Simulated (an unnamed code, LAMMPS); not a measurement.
# Amorphous poly(propylene oxide) (as short chains C35O12H72) at 300 K (238 atoms): cheaper and dearer calculations compared, part 2 of 3

Aim: see how far forces, energy, pressure and gap of amorphous poly(propylene oxide) (as short chains C35O12H72) at 300 K (238 atoms) move when the settings change, and what each change costs. A setting counts as converged where the r.m.s. difference of forces stays under 1 % of the r.m.s. force.

unnamed code; Kohn-Sham DFT, PBE+D4, PAW (set soft_2), plane waves.

The cell: 70 C, 24 O and 144 H. The network of contacts between molecules at the start is that of the classical potential that made the cell. The density was typed from a rule of thumb and may lie off the real one at this temperature. Only the Γ point is sampled in the main run, in a cell whose shortest periodic width is 13 Å.

So far. Step 4 (Cutoff 500 eV): Forces differ from the reference by 4.9 meV/Å r.m.s., 0.57 % of their size, within a tolerance of 1 %; the energy by -2.8 meV/atom. Step 5 (RPW86 exchange with PBE correlation+rVV10): Forces differ from the reference by 99 meV/Å r.m.s., 11 % of their size; the pressure by +0.54 GPa and the gap by -0.29 eV.

**6. Charge -1 (smearing 0.025 eV, spin polarised)**

One electron is added with the atoms held, which probes the frontier levels; spin is allowed. Besides, the occupations change to fermi-dirac smearing of 0.025 eV.

This step: Kohn-Sham DFT, PBE+D4, PAW (set soft_2), plane waves (unnamed code).

input.yaml

```yaml
crystal:
  lattice:
    - [13.15162, 0.0, 0.0]
    - [0.0, 13.15162, 0.0]
    - [0.0, 0.0, 13.15162]
  atoms:
    [... the 238 atom lines of step 3 ...]
total_charge: -1
kpoints:
  mp_grid: { grid: [1, 1, 1] }
hamiltonian:
  xc: pbe
  dispersion: d4
scf:
  occupations: { method: fermi_dirac, width: 0.025 }
  lower_state_search: "off"
output:
  forces: true
  stress: true
  populations: intrinsic
  dos:
    method: { smearing: { sigma: 0.08 } }
    de: 0.1
    projected: { site_lists: { C: [C], H: [H], O: [O] } }
  eigenvalues: true
  write_density: true
  write_potential: true
  volumetric_format: npy
magnetization:
  spin_polarized: true
```

Run with:

```
> dft run input.yaml --threads 4 --pin off --max-ram 8192MiB --backend cpu --events-out ev --progress --plain --runs-dir out
```

Numbers of over 12 decimals in the logs are rounded to 6 here.

Log:

```text
[...]
Crystal: 238 atoms, lattice volume = 2274.771 Å³
Basis set: ecut = 420 eV, 44299 PW (Γ), exchange–correlation on 180×180×180 points (8 copies of the dense FFT grid, shifted against one another)
Bands: 523, of which v1, the nominal top of the filled ones, is band 285 counted from 1 (284 counted from 0)
Symmetry: 1 space group operations
[...]
k-points: 1
[...]
SCF iter   1: F=—  HF=-33597.735597 eV  |F-HF|=—  |Δ(HF+E_count)|=         —  Δρ=6.31e-2 (↑6.31e-2 ↓6.31e-2)  dr2=3.72e2  dr2_m=0.00e0  M=0.000 μB ∫|m|=0.000 μB  β_m=0.30  ethr=3.10e-3  ⟨swp⟩=6.0  Hψ=2140  notcnv=0  defer=154
[...]
spin=Collinear: Resta preconditioning applied to the charge; magnetization (m = ρ↑ − ρ↓) channel mixes plain (no charge-response kernel on spin).
SCF iter   2: F=—  HF=-33515.478581 eV  |F-HF|=—  |Δ(HF+E_count)|=    8.23e1  Δρ=3.88e-2 (↑3.88e-2 ↓3.88e-2)  dr2=1.21e2  dr2_m=0.00e0  M=0.000 μB ∫|m|=0.000 μB  β_m=0.48  ethr=3.10e-3  ⟨swp⟩=3.0  Hψ=884  notcnv=0  defer=227
SCF iter   3: F=—  HF=-33475.649068 eV  |F-HF|=—  |Δ(HF+E_count)|=    3.98e1  Δρ=1.13e-2 (↑1.13e-2 ↓1.13e-2)  dr2=9.22e0  dr2_m=0.00e0  M=0.000 μB ∫|m|=0.000 μB  β_m=0.52  ethr=3.10e-3  ⟨swp⟩=3.0  Hψ=884  notcnv=0  defer=227
[...]
SCF iter  15: F=—  HF=-33473.336677 eV  |F-HF|=—  |Δ(HF+E_count)|=   5.92e-8  Δρ=9.83e-7 (↑9.83e-7 ↓9.83e-7)  dr2=2.46e-7  dr2_m=0.00e0  M=0.000 μB ∫|m|=0.000 μB  β_m=0.81  ethr=2.87e-10  ⟨swp⟩=3.0  Hψ=585  notcnv=0  defer=226
SCF iter  16: F=-33473.336677 eV  HF=-33473.336677 eV  |F-HF|=2.41e-8  |Δ(HF+E_count)|=   1.33e-7  Δρ=5.18e-7 (↑5.18e-7 ↓5.18e-7)  dr2=3.17e-8  dr2_m=0.00e0  M=0.000 μB ∫|m|=0.000 μB  ethr=1.76e-11  ⟨swp⟩=21.0  Hψ=4285  notcnv=0
SCF 1 converged in 16 iterations: F = -33473.336677 eV  dr2 = 3.17e-8
[...]
SCF converged after 16 iterations
Magnetization: 0.0000 μB (284.5000 up, 284.5000 down)
Absolute magnetization: 0.0000 μB (∫|ρ↑−ρ↓|)
[...]
Per-site moments (μB) at R_I (Å): [(0.0, 0.434648), (0.0, 0.584202), (0.0, 0.451853), (0.0, 0.460332), (0.0, 0.435252), (0.0, 0.607420), (0.0, 0.434280), (0.0, 0.474183), [...]
Free energy (F): -33473.336677 eV
[...]
Internal energy: -33473.301846 eV  (E = F + TS)
E sigma→0 (E₀):  -33473.319261 eV
Entropy (-TS):   -0.034832 eV (-0.146 meV/atom)
Fermi energy:    4.022697 eV
[...]
Σ components = -33473.336677   (vs F -33473.336677, Δ=0.00e0)
--- Forces (eV/Å), atoms counted from 1 ---
  atom   1  C     -1.60842772    -0.91357039     1.27648104
  atom   2  O     -0.54818459    -1.38485524     0.23944878
  atom   3  C      1.05928525    -0.47881669    -0.56559756
  atom   4  C      0.90335767     1.16071616     0.43405571
[...]
atom 238  H      0.45471259     0.45661790     0.54253625
  max |Σ_I F_I| component: 1.00e-4 eV/Å
--- Stress (GPa, compression-positive) ---
        1.832520       0.181582       0.176002
        0.181582       2.018748       0.298526
        0.176002       0.298525       1.824706
  P = ⅓ Tr σ = 1.8920 GPa (18.920 kbar)
--- Band table (eV) ---
[...]
--- intrinsic populations: 238 sites ---
  site symbol       q [e]    m [muB]
     0      C      4.2963     0.0000
     1      O      6.3924     0.0000
     2      C      4.1160     0.0000
[...]
237      H      0.8409     0.0000
  spilling = -0.000000 (of n_electrons = 569.000000)
```

It took 77 s on 4 threads of Arm Neoverse V2, shared host; peak memory 5.1 GiB.

The program notes that spin was on with no starting moments.

Keys that differ from the reference: magnetization.spin_polarized = true, scf.lower_state_search = "off", scf.occupations.method = "fermi_dirac", scf.occupations.width = 0.025 and total_charge = -1.

Forces differ from the reference by 22 meV/Å r.m.s., 2.6 % of their size. It took 77 s and 16 cycles; the reference's time can't be set against it, since the two runs asked for unlike analyses. The charged cell sits on a uniform background, and 2 levels, counted over both spins, are partly filled, with a moment of 0.00 μB; smearing, self-interaction or a start without moments can each leave the charge so.

Read from the output:

```yaml
free_energy: -33473.3367 eV
free_energy_per_atom: -140.6443 eV/atom
scf_cycles: 16
pressure: 1.892 GPa
r_m_s_force_component: 0.8681 eV/Å
longest_force: 4.607 eV/Å
fermi_energy: 4.023 eV
levels_partly_filled_by_over_2_per_cent: 2
```

Length of the force by element:

| element | coordination | atoms | mean length of the force (eV/Å) | spread | least | most |
| --- | --- | --- | --- | --- | --- | --- |
| C | all | 70 | 1.81 | 0.868 | 0.203 | 4.61 |
| H | all | 144 | 0.993 | 0.590 | 0.149 | 2.78 |
| O | all | 24 | 1.43 | 0.784 | 0.530 | 3.90 |

Intrinsic-atomic-orbital charges by element:

| element | coordination | atoms | mean charge (e) | spread | least | most |
| --- | --- | --- | --- | --- | --- | --- |
| C | all | 70 | -0.209 | 0.245 | -0.580 | 0.0793 |
| H | all | 144 | 0.162 | 0.017 | 0.107 | 0.204 |
| O | all | 24 | -0.404 | 0.0107 | -0.424 | -0.388 |

Density of states as counts of states in windows of 1 eV (from the Fermi level), total and the larger projections:

| from (eV) | to (eV) | total up | total down | C p | H s | O p | C s |
| --- | --- | --- | --- | --- | --- | --- | --- |
| -14 | -13 | 16.3 | 16.3 | 10.1 | 8.2 | 4.6 | 7.7 |
| -13 | -12 | 7.2 | 7.2 | 6.8 | 2.9 | 2.6 | 1.4 |
| -12 | -11 | 22.1 | 22.1 | 25.1 | 7.6 | 9.1 | 1.2 |
| -11 | -10 | 25.6 | 25.6 | 28.8 | 9.4 | 10.8 | 1.1 |
| -10 | -9 | 25.4 | 25.4 | 29.7 | 12.2 | 7.1 | 0.7 |
| -9 | -8 | 35.6 | 35.6 | 40.3 | 20.8 | 8.0 | 0.5 |
| -8 | -7 | 31.9 | 31.9 | 33.0 | 17.5 | 11.4 | 0.5 |
| -7 | -6 | 19.5 | 19.5 | 14.1 | 7.5 | 15.0 | 0.3 |
| -6 | -5 | 13.6 | 13.6 | 4.6 | 4.0 | 17.9 | 0.3 |
| -5 | -4 | 11.8 | 11.8 | 3.4 | 3.1 | 16.5 | 0.2 |
| -4 | -1 | 0.0 | 0.0 | 0.0 | 0.0 | 0.0 | 0.0 |
| -1 | 0 | 0.7 | 0.7 | 0.1 | 0.5 | 0.0 | 0.3 |
| 0 | 1 | 12.0 | 12.0 | 4.0 | 8.3 | 0.5 | 3.2 |
| 1 | 2 | 22.8 | 22.8 | 10.7 | 13.1 | 1.6 | 4.3 |
| 2 | 3 | 29.6 | 29.6 | 14.0 | 15.8 | 2.4 | 4.5 |
| 3 | 4 | 32.2 | 32.2 | 15.6 | 16.1 | 2.9 | 4.7 |
| 4 | 5 | 33.4 | 33.4 | 17.8 | 14.5 | 3.5 | 4.4 |

The curve was stored every 0.100 eV, coarse against its broadening of 0.08 eV, so these counts are rough.

Between -26 and -14 eV lie 150 more states.

The levels nearest the highest filled one (over half full), pooled over k-points and spins:

| level less the highest filled one (eV) | occupation |
| --- | --- |
| -0.0558 | 1 |
| -0.0558 | 1 |
| -0.027 | 1 |
| -0.027 | 1 |
| 0 | 1 |
| 0 | 1 |
| 4.50 | 0.5 |
| 4.50 | 0.5 |
| 4.71 | 0 |
| 4.71 | 0 |
| 4.73 | 0 |
| 4.73 | 0 |

Valence density in the ac plane at fractional y = 0.068, with atoms of O and C and H within 0.2 Å of it. It is the smooth field of the valence electrons, not physical close to the nuclei.

Values in e/Å³, 13 rows by 16 columns, each cell a mean:
```
0.2 0.0 0.0 0.1 0.2 1.0 0.7 0.1 0.0 0.0 0.0 0.1 0.1 0.5 1.1 0.8
0.0 0.0 0.0 0.0 0.3 0.4 0.1 0.0 0.0 0.0 0.1 0.9 0.7 0.2 0.2 0.1
0.0 0.1 0.2 0.3 0.1 0.0 0.0 0.0 0.0 0.0 0.0 0.2 0.2 0.1 0.2 0.0
0.1 0.2 0.5 0.7 0.1 0.1 0.1 0.1 0.0 0.0 0.0 0.0 0.0 0.0 0.0 0.0
0.5 1.1 0.4 0.1 0.3 0.5 0.8 0.7 0.0 0.1 0.1 0.0 0.0 0.0 0.0 0.1
0.2 0.3 0.2 0.1 2.8 2.9 0.4 0.2 0.0 0.5 0.9 0.2 0.2 0.1 0.0 0.1
0.0 0.0 0.1 0.2 0.8 1.6 0.5 0.1 0.0 0.1 0.2 0.4 1.3 0.8 0.1 0.0
0.0 0.0 0.3 1.3 1.3 0.9 0.3 0.1 0.0 0.0 0.6 3.2 1.3 0.9 0.3 0.0
0.0 0.0 0.1 0.7 1.0 0.1 0.0 0.0 0.0 0.0 0.3 1.7 0.6 0.1 0.0 0.0
0.0 0.0 0.0 0.1 0.1 0.0 0.0 0.0 0.0 0.2 0.3 0.4 1.1 0.2 0.0 0.0
0.0 0.0 0.0 0.0 0.0 0.0 0.0 0.0 0.0 0.2 0.2 0.1 0.1 0.0 0.0 0.0
0.0 0.0 0.0 0.0 0.0 0.1 0.1 0.0 0.0 0.0 0.0 0.0 0.0 0.0 0.0 0.0
0.1 0.0 0.0 0.0 0.2 2.9 2.6 0.1 0.0 0.0 0.0 0.0 0.0 0.3 0.6 0.2
```
Columns run along a (13.2 Å), rows up along c (13.2 Å). Atoms in or near the plane, at fractional coordinates: O at (0.71, 0.39), C at (0.78, 0.46), H at (0.21, 0.75), H at (0.78, 0.24), H at (0.86, 0.43), H at (0.62, 0.56), O at (0.36, 0.01), C at (0.33, 0.46), O at (0.30, 0.56), H at (0.25, 0.32), H at (0.44, 0.63).

Electrostatic potential energy in the ac plane at fractional y = 0.068, with atoms of O and C and H within 0.2 Å of it. With pseudopotentials it is smooth inside the atoms' cores, unlike the true potential.

Values in eV, 13 rows by 16 columns, each cell a mean:
```
 -1   4   4   3   1  -9  -3   5   5   5   5   4   4  -2 -21 -10
  4   5   5   4  -1  -2   4   4   5   5   4 -10  -5   2   2   3
  6   5   3  -3   2   3   4   4   5   5   5   3   3   3   1   5
  4   2  -1  -9   3   4   4   4   5   5   5   5   5   5   5   6
 -3 -15  -1   5   2  -2  -9 -10   4   4   4   4   4   5   5   5
  2   0   3   5 -18 -22  -2   2   4  -3 -11   2   2   3   5   5
  5   5   4   3  -9 -26  -4   4   4   4   3  -1 -22 -11   3   5
  5   5  -2 -20 -20 -14  -1   4   5   6   1 -24 -17 -12  -4   5
  5   5   4  -7 -16   3   4   5   5   5   3 -13  -5   3   4   5
  5   5   5   4   2   5   5   5   5   1   1  -3 -17   1   5   5
  5   5   5   6   6   6   5   4   4  -2   0   4   2   4   5   5
  5   5   5   6   6   5   5   5   5   5   5   5   5   5   5   5
  4   4   5   5   3 -19 -15   6   5   5   5   5   5   2  -4   2
```
Columns run along a (13.2 Å; values clipped at the 3rd and 97th percentile), rows up along c (13.2 Å). Atoms in or near the plane, at fractional coordinates: O at (0.71, 0.39), C at (0.78, 0.46), H at (0.21, 0.75), H at (0.78, 0.24), H at (0.86, 0.43), H at (0.62, 0.56), O at (0.36, 0.01), C at (0.33, 0.46), O at (0.30, 0.56), H at (0.25, 0.32), H at (0.44, 0.63).

**7. K-mesh 2×2×2**

A denser mesh tests the sampling of the Brillouin zone.

input.yaml, the sections that differ from step 6:

```yaml
kpoints:
  mp_grid: { grid: [2, 2, 2] }
scf:
  occupations: { method: fixed }
output:
  forces: true
  stress: true
  populations: intrinsic
  dos:
    method: { smearing: { sigma: 0.08 } }
    de: 0.1
    projected: { site_lists: { C: [C], H: [H], O: [O] } }
  eigenvalues: true
# crystal, hamiltonian: as in step 6
# total_charge: removed
# magnetization: removed
```

Log:

```text
[...]
Crystal: 238 atoms, lattice volume = 2274.771 Å³
Basis set: ecut = 420 eV, 44299 PW (Γ), exchange–correlation on 180×180×180 points (8 copies of the dense FFT grid, shifted against one another)
Bands: 522, of which v1, the nominal top of the filled ones, is band 284 counted from 1 (283 counted from 0)
Symmetry: 1 space group operations
[...]
k-points: 8
[...]
SCF iter   1: F=—  HF=-33477.307267 eV  |F-HF|=—  |Δ(HF+E_count)|=         —  Δρ=5.09e-3  dr2=7.10e-1  ethr=1.77e-3  ⟨swp⟩=5.9  Hψ=27851  notcnv=0  defer=1882
[...]
SCF iter   9: F=—  HF=-33477.249353 eV  |F-HF|=—  |Δ(HF+E_count)|=   1.95e-6  Δρ=3.71e-6  dr2=3.69e-7  ethr=3.88e-10  ⟨swp⟩=2.0  Hψ=6880  notcnv=0  defer=1888
SCF iter  10: F=-33477.249353 eV  HF=-33477.249353 eV  |F-HF|=7.55e-8  |Δ(HF+E_count)|=   3.13e-7  Δρ=1.69e-6  dr2=6.42e-8  ethr=1.76e-11  ⟨swp⟩=66.4  Hψ=43972  notcnv=0
SCF 1 converged in 10 iterations: F = -33477.249353 eV  dr2 = 6.42e-8
[...]
SCF converged after 10 iterations
Free energy (F): -33477.249353 eV
[...]
Internal energy: -33477.249353 eV  (E = F + TS)
E sigma→0 (E₀):  -33477.249353 eV
Fermi energy:    -0.414180 eV
[...]
Σ components = -33477.249353   (vs F -33477.249353, Δ=0.00e0)
--- Forces (eV/Å), atoms counted from 1 ---
  atom   1  C     -1.62381757    -0.90221507     1.27333894
  atom   2  O     -0.51952081    -1.41061789     0.24745326
  atom   3  C      1.02096364    -0.46690075    -0.55278802
  atom   4  C      0.88500276     1.17512730     0.40310148
[...]
atom 238  H      0.43600641     0.42489436     0.53543453
  max |Σ_I F_I| component: 1.15e-4 eV/Å
--- Stress (GPa, compression-positive) ---
        1.845608       0.191573       0.178278
        0.191574       2.016730       0.311682
        0.178278       0.311682       1.856383
  P = ⅓ Tr σ = 1.9062 GPa (19.062 kbar)
--- Band table (eV; the first three rows and the last of 8) ---
[...]
--- intrinsic populations: 238 sites ---
  site symbol       q [e]
     0      C      4.2886
     1      O      6.3914
     2      C      4.1122
[...]
237      H      0.8333
  spilling = -0.000000 (of n_electrons = 568.000000)
```

The job ended after 12 min (4 threads; peak memory 7 GiB).

The program notes that it cut back its work space to fit the memory limit.

Forces differ from the reference by 0.63 meV/Å r.m.s., 0.072 % of their size, well within a tolerance of 1 %; the energy by -0.11 meV/atom and the gap by -0.0064 eV. It took 12 min and 10 cycles; the reference's time can't be set against it, since the two runs asked for unlike analyses.

**8. A changed input**

A doubtful change is made on purpose, to see how the program answers.

This step: Kohn-Sham DFT, PBE+D4+U, PAW (set soft_2), plane waves (unnamed code).

input.yaml

```yaml
crystal:
  lattice:
    - [13.15162, 0.0, 0.0]
    - [0.0, 13.15162, 0.0]
    - [0.0, 0.0, 13.15162]
  atoms:
    [... the 238 atom lines of step 3 ...]
kpoints:
  mp_grid: { grid: [1, 1, 1] }
hamiltonian:
  xc: pbe
  dispersion: d4
  hubbard: { sites: [{ species: C, l: p, u_eff: 20.0 }] }
scf:
  occupations: { method: fixed }
  max_iter: 75
output:
  forces: true
```

Log:

```text
C: projections on atomic orbitals take those of the free atom [He] 2s2 2p2, of charge +0.00 (hamiltonian.pseudopotentials.projection_atoms); the dataset's partial waves leave at most 3.7e-9 of an orbital's norm unspanned inside its sphere
O: projections on atomic orbitals take those of the free atom [He] 2s2 2p4, of charge +0.00 (hamiltonian.pseudopotentials.projection_atoms); the dataset's partial waves leave at most 1.9e-8 of an orbital's norm unspanned inside its sphere
H: projections on atomic orbitals take those of the free atom 1s1, of charge +0.00 (hamiltonian.pseudopotentials.projection_atoms); the dataset's partial waves leave at most 1.2e-11 of an orbital's norm unspanned inside its sphere
[...]
Crystal: 238 atoms, lattice volume = 2274.771 Å³
Basis set: ecut = 420 eV, 44299 PW (Γ), exchange–correlation on 180×180×180 points (8 copies of the dense FFT grid, shifted against one another)
Bands: 522, of which v1, the nominal top of the filled ones, is band 284 counted from 1 (283 counted from 0)
Symmetry: 1 space group operations
[...]
k-points: 1
[...]
SCF iter   1: F=—  HF=-32393.356678 eV  |F-HF|=—  |Δ(HF+E_count)|=         —  Δρ=1.17e-1  dr2=2.41e2  ethr=3.10e-3  ⟨swp⟩=4.0  Hψ=1610  notcnv=0  defer=236
[...]
SCF iter  16: F=-32474.506387 eV  HF=-32474.506387 eV  |F-HF|=3.27e-9  |Δ(HF+E_count)|=   4.09e-7  Δρ=1.83e-6  dr2=5.82e-8  ethr=1.76e-11  ⟨swp⟩=5.0  Hψ=1380  notcnv=0
SCF 1 converged in 16 iterations: F = -32474.506387 eV  dr2 = 5.82e-8
[...]
SCF converged after 16 iterations
Free energy (F): -32474.506387 eV
[...]
Internal energy: -32474.506387 eV  (E = F + TS)
E sigma→0 (E₀):  -32474.506387 eV
Fermi energy:    0.433618 eV
[...]
--- Forces (eV/Å), atoms counted from 1 ---
  atom   1  C     -2.13142593     0.74554969     1.19319152
  atom   2  O     -0.61500469    -2.03583917     0.98203404
  atom   3  C      1.33202548    -0.45031063    -1.80665371
  atom   4  C      0.56828063     1.26453189     1.43742646
  atom   5  C      0.36780895     0.16156257    -1.06836984
  atom   6  O     -0.93406981    -0.24634272     0.95679848
  atom   7  C     -0.53116249    -0.64663939    -0.16809865
  atom   8  C     -0.98309864     0.55382323    -1.36141504
  atom   9  C      0.93726452     0.17428447    -0.78407842
  atom  10  O      0.45256675     1.92314865    -0.48174136
  atom  11  C     -1.05825318    -1.40836724     0.41136927
  atom  12  C      0.54646660    -0.04953976     2.29388176
  atom  13  C      1.40932030    -0.90800933     1.28426128
  atom  14  O     -0.13611521     0.82112125     0.38181782
[...]
atom 237  H      0.29778523    -1.43504588    -0.79695047
  atom 238  H     -0.01907011     0.01693283     0.31677366
  max |Σ_I F_I| component: 3.31e-3 eV/Å
Occupation matrices written to <dir>
```

It took 46 s on 4 threads; peak memory 3.2 GiB.

The SCF closed, but on a changed input, so its numbers are not taken as the system's.

The fault in the input: an enormous U (hamiltonian.hubbard.sites = [{"species": "C", "l": "p", "u_eff": 20.0}]). The fix is to take out hamiltonian.hubbard.sites.

How far it lies from the reference, the plane-wave single point:

* r.m.s. difference of force components: 512.1 meV/Å
* longest difference of force vectors: 2094 meV/Å
* force difference over r.m.s. force: 59.01 %

**9. Changed: basis.ecutwfc = "500 eV"**

Changed here: basis.ecutwfc = "500 eV".

This step: Kohn-Sham DFT, PBE+D4, PAW (set soft_2), plane waves (unnamed code).

input.yaml, the sections that differ from step 8:

```yaml
hamiltonian:
  xc: pbe
  dispersion: d4
scf:
  occupations: { method: fixed }
output:
  forces: true
  stress: true
  populations: true
  dos:
    method: { smearing: { sigma: 0.15 } }
    de: 0.1
    projected: { site_lists: { C: [C], H: [H], O: [O] } }
  eigenvalues: true
basis:
  ecutwfc: "500 eV"
# crystal, kpoints: as in step 8
```

Log:

```text
[...]
Crystal: 238 atoms, lattice volume = 2274.771 Å³
Basis set: ecut = 500 eV, 57747 PW (Γ), exchange–correlation on 192×192×192 points (8 copies of the dense FFT grid, shifted against one another)
Bands: 522, of which v1, the nominal top of the filled ones, is band 284 counted from 1 (283 counted from 0)
Symmetry: 1 space group operations
[...]
k-points: 1
[...]
SCF iter   1: F=—  HF=-33477.923045 eV  |F-HF|=—  |Δ(HF+E_count)|=         —  Δρ=5.16e-3  dr2=7.28e-1  ethr=1.77e-3  ⟨swp⟩=4.0  Hψ=1771  notcnv=0  defer=234
[...]
SCF iter   9: F=—  HF=-33477.883304 eV  |F-HF|=—  |Δ(HF+E_count)|=   1.88e-6  Δρ=3.00e-6  dr2=2.62e-7  ethr=3.64e-10  ⟨swp⟩=2.0  Hψ=576  notcnv=0  defer=236
SCF iter  10: F=-33477.883304 eV  HF=-33477.883304 eV  |F-HF|=8.54e-8  |Δ(HF+E_count)|=   2.85e-7  Δρ=1.95e-6  dr2=7.87e-8  ethr=1.76e-11  ⟨swp⟩=17.0  Hψ=3712  notcnv=0
SCF 1 converged in 10 iterations: F = -33477.883304 eV  dr2 = 7.87e-8
[...]
SCF converged after 10 iterations
Free energy (F): -33477.883304 eV
[...]
Internal energy: -33477.883304 eV  (E = F + TS)
E sigma→0 (E₀):  -33477.883304 eV
Fermi energy:    -0.421125 eV
[...]
Σ components = -33477.883304   (vs F -33477.883304, Δ=0.00e0)
--- Forces (eV/Å), atoms counted from 1 ---
  atom   1  C     -1.62596921    -0.89512045     1.27019146
  atom   2  O     -0.51888207    -1.41006875     0.24842251
  atom   3  C      1.02040243    -0.46133316    -0.56048479
  atom   4  C      0.88107769     1.16819964     0.40594795
[...]
atom 238  H      0.42933356     0.41721190     0.53380313
  max |Σ_I F_I| component: 1.17e-4 eV/Å
--- Stress (GPa, compression-positive) ---
        1.832651       0.185536       0.178957
        0.185536       1.999289       0.311968
        0.178957       0.311968       1.838325
  P = ⅓ Tr σ = 1.8901 GPa (18.901 kbar)
--- Band table (eV) ---
[...]
--- Löwdin populations: 238 sites ---
  site symbol       q [e]
     0      C      4.2118
     1      O      6.3386
     2      C      4.0531
[...]
237      H      0.8175
  spilling = 0.012596 (of n_electrons = 568.000000)
```

Elapsed: 60 s, on 4 threads; peak memory 4 GiB; 3.9 min of CPU time.

Forces differ from the reference by 4.9 meV/Å r.m.s., 0.57 % of their size, within a tolerance of 1 %; the energy by -2.8 meV/atom.

(Part 2 of 3 ends here.)

[Logs are printed without paths, hosts, clocks, repeated set-up lines and the standing remarks that a program may print on its own settings, such as how far it seeks lower states.]

[Hosts, paths, dates, database ids (printed as entryN), source tags and the programs' standing remarks are cut or masked in the printed files.]
